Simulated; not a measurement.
# Cs2MgHgF6 (Mg on 50 % of the Hg sites, one arrangement): unfolded bands, part 2 of 3

Aim: the bands of Cs2MgHgF6 (Mg on 50 % of the Hg sites, one arrangement) unfolded onto the small cell's zone, to see what the second element does to them. Spin–orbit coupling is left out of the bands unless a step names it.

DFT, PBE, plane-wave PAW, default files, scalar-relativistic (the session's first sound run).

So far: Starting point; Unfolding onto the small cell.

The structure was built from a prototype and need not be the compound's stable phase.

**2. Unfolding onto the small cell (continued)**

The DOS has structure finer than the step of the table below, so its rows give means over 1 eV, whole bins alone (the curve runs from -23.2 to 9.40 eV). Peaks (eV: height): total -20.2: 53.8, -17.9: 40.9, -4.8: 38.7, -1.3: 47.9; F 2p -4.8: 6.78, -1.8: 32.5, -1.3: 43.4; Cs 5p -5.0: 28.1, -4.0: 6.06; Hg 5d -4.7: 12.2, -4.0: 19.8, -1.8: 3.29; Cs 6p -1.2: 2.38.

* holds the states left over by the projection beside any projected weight of its own, shared among the starred shells. The DOS by E, zero at the valence-band maximum; means over each step; 7 of 12 lines; values in states/eV/cell:

| E (eV) | total | F 2p | Cs 5p | Hg 5d | Cs 6p | Hg 6s | Cs 6s |
| --- | --- | --- | --- | --- | --- | --- | --- |
| -22 | 0.245 | 0 | 2.7e-4 | 0.00436 | 0 | 0.00694 | 0.00508 |
| -21 | 4.22 | 4.8e-4 | 0.00549 | 0.0417 | 0 | 0.0665 | 0.0968 |
| -20 | 18.0 | 0.00730 | 0.0239 | 0.0505 | 0 | 0.0684 | 0.261 |
| -19 | 1.51 | 6.8e-4 | 0.00192 | 1.2e-4 | 0 | 6.4e-4 | 0.0143 |
| -18 | 8.00 | 0.0329 | 0.00103 | 0.00235 | 0 | 0.00248 | 0.165 |
| -17 | 0 | 0 | 0 | 0 | 0 | 0 | 0 |
| -16 | 0 | 0 | 0 | 0 | 0 | 0 | 0 |
| -15 | 0 | 0 | 0 | 0 | 0 | 0 | 0 |
| -14 | 0 | 0 | 0 | 0 | 0 | 0 | 0 |
| -13 | 0 | 0 | 0 | 0 | 0 | 0 | 0 |
| -12 | 0 | 0 | 0 | 0 | 0 | 0 | 0 |
| -11 | 0 | 0 | 0 | 0 | 0 | 0 | 0 |
| -10 | 0 | 0 | 0 | 0 | 0 | 0 | 0 |
| -9 | 0 | 0 | 0 | 0 | 0 | 0 | 0 |
| -8 | 0 | 0 | 0 | 0 | 0 | 0 | 0 |
| -7 | 0.249 | 0.117 | 0.00227 | 0.110 | 0 | 0.0200 | 0 |
| -6 | 4.92 | 1.55 | 1.80 | 1.41 | 0 | 0.130 | 0.00503 |
| -5 | 26.9 | 4.05 | 17.4 | 4.99 | 0 | 0.159 | 0.130 |
| -4 | 15.9 | 3.34 | 2.58 | 9.25 | 0 | 0.568 | 0.0355 |
| -3 | 6.36 | 5.50 | 0.0154 | 0.323 | 0.150 | 0.0440 | 0.0120 |
| -2 | 24.1 | 21.3 | 0 | 1.44 | 0.663 | 0.0806 | 0.205 |
| -1 | 34.6 | 31.2 | 0 | 1.76 | 1.12 | 0.0189 | 0.0884 |
| 0 | 2.94 | 2.27 | 0 | 0.567 | 0.0431 | 0.0257 | 0.00190 |
| 1 | 0 | 0 | 0 | 0 | 0 | 0 | 0 |
| 2 | 0.0816 | 0.0145 | 0 | 1.4e-4 | 5.0e-4 | 0.0440 | 0.0131 |
| 3 | 2.00 | 0.465 | 0 | 0.00367 | 0.0287 | 1.18 | 0.172 |
| 4 | 1.55 | 0.426 | 0 | 0.0193 | 0.0148 | 0.951 | 0.0591 |
| 5 | 0.368 | 0.111 | 0 | 0.00863 | 0.00188 | 0.232 | 3.5e-6 |
| 6 | 0 | 0 | 0 | 0 | 0 | 0 | 0 |
| 7 | 0.991 | 0.0337 | 0 | 1.4e-4 | 0.00921 | 0.0169 | 0.317 |
| 8 | 9.92 | 0.299 | 0 | 0.00193 | 0.0578 | 0.156 | 2.11 |

Sums over each group's atoms; a table of it gives point samples, which can step over narrow peaks. The DOS of the group by E, zero at the valence-band maximum; 7 of 13 lines; values in states/eV:

```csv
E (eV),F9: F 2p,Cs5: Cs 5p,Hg1: Hg 5d,F14: F 2p,F13: F 2p,Cs5: Cs 6p,Hg1: Hg 6s
-22,0,0,0,0,0,0,0
-20,0.00340,0.0153,0.0440,9.3e-4,5.3e-4,0,0.0474
-18,0.0588,0.00275,0.00645,0.0141,0.0164,0,0.00629
-16,0,0,0,0,0,0,0
-14,0,0,0,0,0,0,0
-12,0,0,0,0,0,0,0
-10,0,0,0,0,0,0,0
-8,0,0,0,0,0,0,0
-6,0.0155,0.142,0.238,0.00260,0.240,0,0.0296
-4,2.96,4.99,17.3,0.0563,1.28,0,0.856
-2,10.6,0,1.95,3.01,9.14,0.605,0.0549
0,0.510,0,0.468,0.0322,0.370,6.2e-4,0.0281
2,0.00146,0,1.8e-5,0,0,0,0.00540
4,0.144,0,0.0237,0.00572,0.254,0.0151,0.880
6,0,0,0,0,0,0,0
8,0.188,0,0.00181,0.0581,0.0519,0.0570,0.129
```

This run's widths, added to any smearing of the DOS itself: Gaussian 0.15 eV, Lorentzian 0.05 eV plus 0.03 an eV of depth. The intensity by binding energy, zero at the valence-band maximum; values in % of the maximum within 13 eV:

```csv
binding energy (eV),21.2 eV,60 eV,1486.7 eV,9251.7 eV
-1,0.475,0.542,0.297,0.251
0,4.10,5.65,3.70,2.99
1,69.0,88.5,21.4,11.7
2,46.5,60.0,17.5,10.9
3,14.2,17.5,6.92,5.12
4,52.3,61.9,97.7,91.4
5,99.4,32.2,80.5,95.4
6,8.78,5.62,8.88,9.39
7,1.42,1.06,1.57,1.62
8,0.539,0.367,0.600,0.630
9,0.302,0.219,0.377,0.396
10,0.196,0.155,0.292,0.307
11,0.139,0.123,0.262,0.280
12,-,0.106,0.266,0.292
13,-,0.101,0.303,0.347
14,-,0.106,0.386,0.471
15,-,0.127,0.563,0.754
16,-,0.180,1.02,1.57
17,-,0.376,3.13,6.04
18,-,1.72,21.0,47.4
19,-,1.90,8.39,6.97
20,-,9.46,36.3,17.9
21,-,3.76,14.3,7.24
22,-,1.18,4.49,2.39
23,-,0.343,1.32,0.785
```

Maxima picked by a test of local sharpness, so broad peaks and shoulders can be missing; peaks within 0.45 eV of a curve's cut are left out. Valence peaks, by row:

```
photon energy (eV)  binding energy (eV)  height (% of the maximum within 13 eV)  main shell  its share (%)
              21.2                4.975                                     100       Cs 5p          81.92
              21.2                4.025                                    53.4       Hg 5d          50.23
              21.2                1.775                                    60.8        F 2p          91.78
              21.2                1.275                                    78.6        F 2p          95.59
                60                20.22                                   11.61        F 2s          97.63
                60                6.325                                   8.147       Hg 5d          56.73
                60                4.775                                   45.49       Hg 5d          64.31
                60                4.075                                   63.92       Hg 5d          81.22
                60                1.825                                   78.79        F 2p          87.92
                60                1.275                                     100        F 2p          93.91
              1487                21.27                                      15        F 2s          96.23
              1487                20.22                                   44.47        F 2s          97.72
              1487                17.87                                   22.77       Cs 5s          91.88
              1487                6.275                                   9.796       Hg 5d          78.41
              1487                4.825                                   90.14       Hg 5d          50.22
              1487                4.075                                     100       Hg 5d          87.03
              1487                1.825                                   24.06       Hg 5d          65.43
              1487                1.225                                   21.11       Hg 5d          48.96
              1487               0.8748                                   22.48       Hg 5d          62.86
              1487               0.2748                                    9.76       Hg 5d          84.45
              9252                20.22                                   21.64        F 2s           91.6
              9252                17.87                                   51.84       Cs 5s          98.19
              9252                6.275                                    9.35       Hg 5d          71.86
              9252                4.875                                     100       Cs 5p          64.18
              9252                4.025                                   93.45       Hg 5d          81.29
              9252                1.825                                   15.31       Hg 5d          89.95
              9252               0.8248                                    13.5       Hg 5d          92.52
              9252               0.2248                                   7.775       Hg 5d          94.62
```

The intensity has structure finer than the step of the table below, so its rows give means over 1 eV, whole bins alone (the curve runs from -23.2 to 1.40 eV). Peaks (eV: height): Mg L2,3 -20.4: 91.1, -4.4: 45.6, -3.1: 99.8; F K -1.3: 99.4; F K, E along x -1.0: 89.6; F K, E along y -1.3: 145; F K, E along z -1.0: 89.6.

Shapes are the site's partial DOS without matrix elements, which overweights lines from ligand s bands. Table of intensity by emission energy less the core level's binding energy, zero at the valence-band maximum; means over each step; values in % of the unpolarised maximum:

```csv
emission energy less the core level's binding energy (eV),"Mg L2,3",F K,"F K, E along x","F K, E along y","F K, E along z"
-22,4.20,0.0253,0.0252,0.0255,0.0252
-21,30.8,0.0324,0.0334,0.0305,0.0334
-20,55.4,0.0438,0.0458,0.0399,0.0458
-19,12.3,0.0472,0.0461,0.0495,0.0461
-18,4.54,0.0955,0.0960,0.0946,0.0960
-17,1.56,0.0594,0.0593,0.0597,0.0593
-16,0.723,0.0526,0.0522,0.0535,0.0522
-15,0.458,0.0588,0.0582,0.0602,0.0582
-14,0.326,0.0689,0.0679,0.0708,0.0679
-13,0.251,0.0827,0.0813,0.0856,0.0813
-12,0.206,0.102,0.0997,0.106,0.0997
-11,0.182,0.130,0.126,0.137,0.126
-10,0.174,0.172,0.165,0.186,0.165
-9,0.185,0.244,0.227,0.277,0.227
-8,0.229,0.397,0.343,0.504,0.343
-7,0.379,1.26,0.631,2.53,0.631
-6,1.45,4.93,3.02,8.77,3.02
-5,26.1,11.7,12.5,9.96,12.5
-4,25.9,11.3,12.0,9.73,12.0
-3,60.3,19.4,24.6,8.93,24.6
-2,23.2,61.6,60.9,63.0,60.9
-1,12.9,82.9,78.2,92.4,78.2
0,1.36,13.5,15.0,10.5,15.0
```

Shapes are the site's partial DOS without matrix elements, which overweights lines from ligand s bands. Emission peaks, by row:

```csv
line,energy (eV),height (%)
"Mg L2,3",-20.37,91.72
"Mg L2,3",-17.92,5.358
"Mg L2,3",-4.875,41.71
"Mg L2,3",-4.375,46.59
"Mg L2,3",-3.125,100
"Mg L2,3",-2.275,22.75
"Mg L2,3",-1.625,27.1
"Mg L2,3",-1.225,21.27
F K,-4.825,13.88
F K,-4.175,13.11
F K,-1.275,100
"F K, E along x",-4.775,15.48
"F K, E along x",-4.225,15.04
"F K, E along x",-1.825,74.6
"F K, E along x",-0.9748,89.81
"F K, E along y",-6.325,9.184
"F K, E along y",-5.675,10.48
"F K, E along y",-4.975,11.56
"F K, E along y",-3.825,11.8
"F K, E along y",-1.325,146.3
"F K, E along z",-4.775,15.48
"F K, E along z",-4.225,15.04
"F K, E along z",-1.825,74.6
"F K, E along z",-0.9748,89.81
```

The spectra weight each projected shell by its atomic cross section (Dirac–Hartree–Slater) and angular factor, for unpolarised light with the analyser at 54.7° from the beam. Broadening, on top of any smearing of the DOS itself: a Gaussian of 0.15 eV and a Lorentzian of 0.05 eV plus 0.03 times the binding energy (full widths), Fermi edge at 20 K. Curves are cut 10 eV under the photon energy, above any shell that the free atom's threshold puts out of reach, or at the lower edge of the window: 11.2 eV at 21.2 eV, 23.2 eV at 60 eV, 23.2 eV at 1486.7 eV and 23.2 eV at 9251.7 eV. A star in tables and legends marks shells that hold the states left over by the projection (0.5 % of the filled ones), a stand-in for orbitals that the files don't project on. Dipole terms alone, which is rough above 3 keV; no background, satellites or final-state effects.

How the area divides among the shells (%):

```
shell  21.2 eV  60 eV  1486.7 eV  9251.7 eV
Cs 5s      0.0    0.5        7.3       18.9
Cs 5p     33.0    1.9       18.7       27.5
 F 2s      0.0    6.8       24.5       11.9
 F 2p     52.4   63.7        6.6        0.5
Hg 5d     14.4   27.1       42.4       39.7
```

States with weight above 0.08 nearest the zero at Γ of the zone, within the window kept, -5.8 to 3.2 eV (levels that the program groups as degenerate share a row):

```csv
E (eV),"weight, total"
-2.09,1.07
-1.99,0.59
-1.96,0.21
-1.50,0.31
-1.38,0.90
-1.17,1.63
-0.93,0.11
-0.84,0.83
-0.61,0.48
-0.55,1.03
```

States with weight above 0.08 nearest the zero at X of the zone, within the window kept, -5.8 to 3.2 eV (levels that the program groups as degenerate share a row):

```
E (eV)  weight, total
 -1.84           0.90
 -1.67           1.09
 -1.54           0.90
 -1.37           1.72
 -1.18           0.15
 -1.08           0.26
 -0.92           0.11
 -0.61           0.48
 -0.53           0.88
 -0.24           0.42
```

States with weight above 0.08 nearest the zero at M of the zone, within the window kept, -5.8 to 3.2 eV (levels that the program groups as degenerate share a row):

```csv
E (eV),"weight, total"
-1.95,0.50
-1.87,1.00
-1.81,1.00
-1.18,0.50
-1.13,0.50
-1.11,1.00
-1.04,0.50
-0.86,0.50
-0.65,1.00
0.00,0.50
```

States with weight above 0.08 nearest the zero at R of the zone, within the window kept, -5.8 to 3.2 eV (levels that the program groups as degenerate share a row):

```
E (eV)  weight, total
 -1.84           0.10
 -1.67           0.91
 -1.54           0.10
 -1.37           0.28
 -1.18           0.85
 -1.08           1.74
 -0.92           0.89
 -0.61           0.52
 -0.53           1.12
 -0.24           0.58
```

The largest force component on a free atom is 0.001 eV/Å, so the atoms are at rest for these settings too.

**3. With LDA**

This step: DFT, LDA, plane-wave PAW, default files, scalar-relativistic.

The run is repeated with LDA on the same cell, to see how much the levels hang on the functional.

Input file input.yaml:

```yaml
crystal:
  lattice:
    - [4.4111535, -4.4111535, -4.4111535]
    - [-4.4111535, 4.4111535, -4.4111535]
    - [4.4111535, 4.4111535, 4.4111535]
  atoms:
    - { symbol: Hg, position: [0.5, 0.5, 0.5] }
    - { symbol: Mg, position: [0.0, 0.0, 0.5] }
    - { symbol: Mg, position: [0.0, 0.5, 0.0] }
    - { symbol: Hg, position: [0.5, 0.0, 0.0] }
    - { symbol: Cs, position: [0.5, 0.5, 0.0] }
    - { symbol: Cs, position: [0.0, 0.0, 0.0] }
    - { symbol: Cs, position: [0.0, 0.5, 0.5] }
    - { symbol: Cs, position: [0.5, 0.0, 0.5] }
    - { symbol: F, position: [0.7705245227, 0.7705245227, 0.5] }
    - { symbol: F, position: [0.2294754773, 0.2294754773, 0.5] }
    - { symbol: F, position: [0.2294754773, 0.7294754773, 0.0] }
    - { symbol: F, position: [0.7705245227, 0.2705245227, 0.0] }
    - { symbol: F, position: [0.5, 0.25, 0.25] }
    - { symbol: F, position: [0.0, 0.75, 0.25] }
    - { symbol: F, position: [0.0, 0.25, 0.75] }
    - { symbol: F, position: [0.5, 0.75, 0.75] }
    - { symbol: F, position: [0.2294754773, 0.5, 0.2294754773] }
    - { symbol: F, position: [0.7705245227, 0.0, 0.2705245227] }
    - { symbol: F, position: [0.7705245227, 0.5, 0.7705245227] }
    - { symbol: F, position: [0.2294754773, 0.0, 0.7294754773] }
kpoints:
  mp_grid: { grid: [4, 4, 4] }
scf:
  occupations: { method: fermi_dirac, width: 0.02 }
  n_extra_bands: 18
hamiltonian:
  xc: lda
  pseudopotentials: { kind: paw }
output:
  forces: true
  stress: true
  eigenstates:
    kpoints:
      - [0.0, 0.0, 0.0]
      - [-0.08333333, 0.08333333, 0.08333333]
      - [-0.16666667, 0.16666667, 0.16666667]
      - [-0.25, 0.25, 0.25]
      - [-0.33333333, 0.33333333, 0.33333333]
      - [-0.41666667, 0.41666667, 0.41666667]
      # [... 32 more points ...]
      - [-0.16666667, -0.16666667, 0.16666667]
      - [-0.08333333, -0.08333333, 0.08333333]
    e_range: [-7.0, 6.0]
    unfold: { supercell_matrix: [[1, -1, -1], [-1, 1, -1], [1, 1, 1]] }
```

The run is started by

```
dft run input.yaml --threads 8 --pin off --max-ram 12288MiB --backend cpu --events-out ev --progress --plain --runs-dir out
```

Numbers of over 12 decimals in the logs are rounded to 6 here.

The log of the run:

```text
[...]
Crystal: 20 atoms, lattice volume = 343.334 Å³
Basis set: ecut = 420 eV, 6699 PW (Γ)
Bands: 108, of which v1, the nominal top of the filled ones, is band 90 counted from 1 (89 counted from 0)
Symmetry: 32 space group operations
[...]
k-points: 13 of 64
[...]
SCF iter   1: F=—  HF=-62411.919147 eV  |F-HF|=—  |Δ(HF+E_count)|=         —  Δρ=1.75e-2  dr2=7.70e-1  ethr=1.77e-3  ⟨swp⟩=6.1  Hψ=5444  notcnv=0  defer=52
[...]
SCF iter   9: F=-62411.691313 eV  HF=-62411.691313 eV  |F-HF|=1.01e-8  |Δ(HF+E_count)|=   7.08e-8  Δρ=2.88e-6  dr2=3.14e-8  ethr=5.56e-11  ⟨swp⟩=12.9  Hψ=7092  notcnv=0
SCF 1 converged in 9 iterations: F = -62411.691313 eV  dr2 = 3.14e-8
[...]
NSCF: frozen V_eff on 40 k-points
SCF converged after 9 iterations
Free energy (F): -62411.691313 eV
[...]
Internal energy: -62411.691313 eV  (E = F + TS)
E sigma→0 (E₀):  -62411.691313 eV
Fermi energy:    5.187432 eV
[...]
--- Forces (eV/Å), atoms counted from 1 ---
  atom   1  Hg     0.00000000    -0.00000000    -0.00000000
  atom   2  Mg     0.00000000     0.00000000     0.00000000
  atom   3  Mg     0.00000000     0.00000000     0.00000000
  atom   4  Hg     0.00000000     0.00000000    -0.00000000
  atom   5  Cs     0.00000000     0.00000000    -0.00000000
  atom   6  Cs     0.00000000    -0.00000000     0.00000000
  atom   7  Cs     0.00000000     0.00000000     0.00000000
  atom   8  Cs     0.00000000    -0.00000000    -0.00000000
  atom   9  F      0.00000000    -0.00000000     0.05929145
  atom  10  F      0.00000000     0.00000000    -0.05929145
  atom  11  F      0.00000000    -0.00000000    -0.05929145
  atom  12  F      0.00000000    -0.00000000     0.05929145
  atom  13  F      0.00000000     0.00000000     0.00000000
  atom  14  F      0.00000000     0.00000000     0.00000000
  atom  15  F      0.00000000     0.00000000     0.00000000
  atom  16  F      0.00000000     0.00000000     0.00000000
  atom  17  F      0.05929145     0.00000000     0.00000000
  atom  18  F     -0.05929145     0.00000000     0.00000000
  atom  19  F     -0.05929145    -0.00000000    -0.00000000
  atom  20  F      0.05929145     0.00000000     0.00000000
  max |Σ_I F_I| component: 2.78e-17 eV/Å
--- Stress (GPa, compression-positive) ---
       -5.376974      -0.000000      -0.000000
       -0.000000      -4.883953      -0.000000
       -0.000000      -0.000000      -5.376974
  P = ⅓ Tr σ = -5.2126 GPa (-52.126 kbar)
--- Band table (eV; the first three rows and the last of 13) ---
  k-point 0: bands = [... 86 lower, 3.5472, 3.6057, 3.6057, 4.1620, 6.2090, 8.5540, 11.5400, 11.6235, ... 14 higher]
  k-point 1: bands = [... 86 lower, 3.4852, 3.5501, 3.6330, 3.9637, 6.6128, 8.2415, 11.6459, 11.9201, ... 14 higher]
  k-point 2: bands = [... 86 lower, 3.4684, 3.4684, 3.6180, 3.6180, 7.4504, 7.4504, 11.6896, 11.6896, ... 14 higher]
  k-point 12: bands = [... 86 lower, 3.5495, 3.6131, 3.6131, 3.9192, 7.1311, 8.5551, 10.8830, 11.1296, ... 14 higher]
```

The job ended after 13 s (8 threads of AMD EPYC 7B13 (Zen 3), shared host; peak memory 2.1 GiB).

This step gave:

* free energy: -62411.6913 eV
* Fermi energy: 5.187 eV
* pressure: -5.213 GPa
* gap on the k-mesh: 2.047 eV

A(k,E), total over k along the path and E. Zero: valence-band maximum.

Ten even steps from '_' (0.05 eV⁻¹) to '@' (4.97 eV⁻¹), each cell a mean:
```
____..______________________________________________________
__..__________________..______..____________________________
....____________________......______________________________
..________________________..________________________________
____________________________________________________________
____________________________________________________________
____________________________________________________________
____________......____________________........______........
::....::::::::::::::......::......::--------::::::----::::::
**++++++============++==++**++====++**##**++++====****++++==
####**====++**##%%##############%%%%@@@@@@%%##++==##@@@@%%%%
**%%@@@@@@@@%%++++**%%%%##**##########****%%@@@@@@##**##**++
++++**%%%%%%%%########**++++++####**======++**##%%++==++####
++++==----::::====--====++++**++==--........::::::::....::==
++++====--------------==++++==::..............::--::....::--
....::::----::....::::::..::::::..............::--::........
......::::....................::::..........::::::::........
----========--::::------------============------======----::
====------==++++++++================------======------==++++
************++++******##********++++========++****++======++
**++==----==++####**++++****++**++++--::::==++==----::--**##
..::::......::::::::::::......::--==++++++++--::..--++**--::
```
Columns: k along the path (Å⁻¹) from 0 to 5.38 (not evenly spaced); rows upwards: E (eV) from -5.67 to 3.20.

Peaks of A(k,E) at the labelled points: for each region the eleven nearest the zero at most, each over 6 % of that point's highest, and the highest may be left out; weight and spread sum the levels within three half widths or 0.3 eV, so near peaks share levels. Peaks of the spectral function:

| point | weight on | E (eV) | A (1/eV) | weight near the peak | rms spread of levels (eV) |
| --- | --- | --- | --- | --- | --- |
| Γ | total | -4.91 | 4.544 | 3.539 | 0.166 |
| Γ | total | -4.17 | 2.73 | 2.382 | 0.31 |
| Γ | total | -2.61 | 3.51 | 3.684 | 0.293 |
| Γ | total | -2.05 | 3.747 | 3.785 | 0.339 |
| Γ | total | -1.19 | 4.217 | 4.245 | 0.276 |
| Γ | total | -0.85 | 3.349 | 4.96 | 0.315 |
| Γ | total | -0.61 | 3.412 | 4.065 | 0.267 |
| Γ | total | 2.05 | 1.367 | 0.823 | 0 |
| X | total | -4.75 | 3.74 | 3.085 | 0.178 |
| X | total | -3.83 | 2.791 | 1.525 | 0.034 |
| X | total | -2.85 | 2.926 | 1.572 | 0 |
| X | total | -1.57 | 5.488 | 5.68 | 0.236 |
| X | total | -0.57 | 2.805 | 2.312 | 0.27 |
| M | total | -5.09 | 4.24 | 3.5 | 0.177 |
| M | total | -4.37 | 2.808 | 3 | 0.247 |
| M | total | -2.59 | 2.411 | 2 | 0.255 |
| M | total | -1.89 | 4.07 | 3 | 0.196 |
| M | total | -1.09 | 4.805 | 4 | 0.192 |
| M | total | -0.01 | 1.173 | 0.5 | 0 |
| R | total | -4.63 | 2.442 | 1.915 | 0.191 |
| R | total | -3.83 | 2.582 | 1.475 | 0.037 |
| R | total | -2.85 | 1.008 | 0.428 | 0 |
| R | total | -1.61 | 2.814 | 4.32 | 0.303 |
| R | total | -1.05 | 5.627 | 6.408 | 0.353 |
| R | total | -0.59 | 3.802 | 5.688 | 0.298 |

Edge weights, by row:

| state (among the solved points) | E (eV) | k1 | k2 | k3 | weight |
| --- | --- | --- | --- | --- | --- |
| valence top | 0 | 0 | 0.5 | 0.5 | 0.5 |
| valence top | 0 | 0.5 | 0.5 | 0 | 0.5 |
| conduction bottom | 2.047 | 0 | 0 | 0 | 0.823 |
| conduction bottom | 2.047 | 0.5 | 0 | 0.5 | 0.177 |

Levels are drawn here with a half width of 0.2 eV, so heights of A(k,E) don't compare between steps with other widths.

Side by side:

```csv
quantity,this run,base run,difference
gap on the k-mesh (eV),2.0471,2.2460,-0.199
```

One result that differs is the gap on the k-mesh, 2.05 eV against 2.25 eV.

At this level the gap is 2.05 eV on the k-mesh of the self-consistent run, which can miss the band edges. At -5.2 GPa the cell is away from the equilibrium volume of this level: left free, it would shrink.

(Continued in part 3 of 3.)

[Logs are printed without paths, hosts, clocks, repeated set-up lines and the standing remarks that a program may print on its own settings, such as how far it seeks lower states.]

[Hosts, paths, dates, database ids (printed as entryN), source tags and the programs' standing remarks are cut or masked in the printed files.]

[Maps of the electrostatic potential energy from the program leave out the sawtooth potential of an applied field or a dipole correction, so their vacuum need not be flat; work functions include it.]
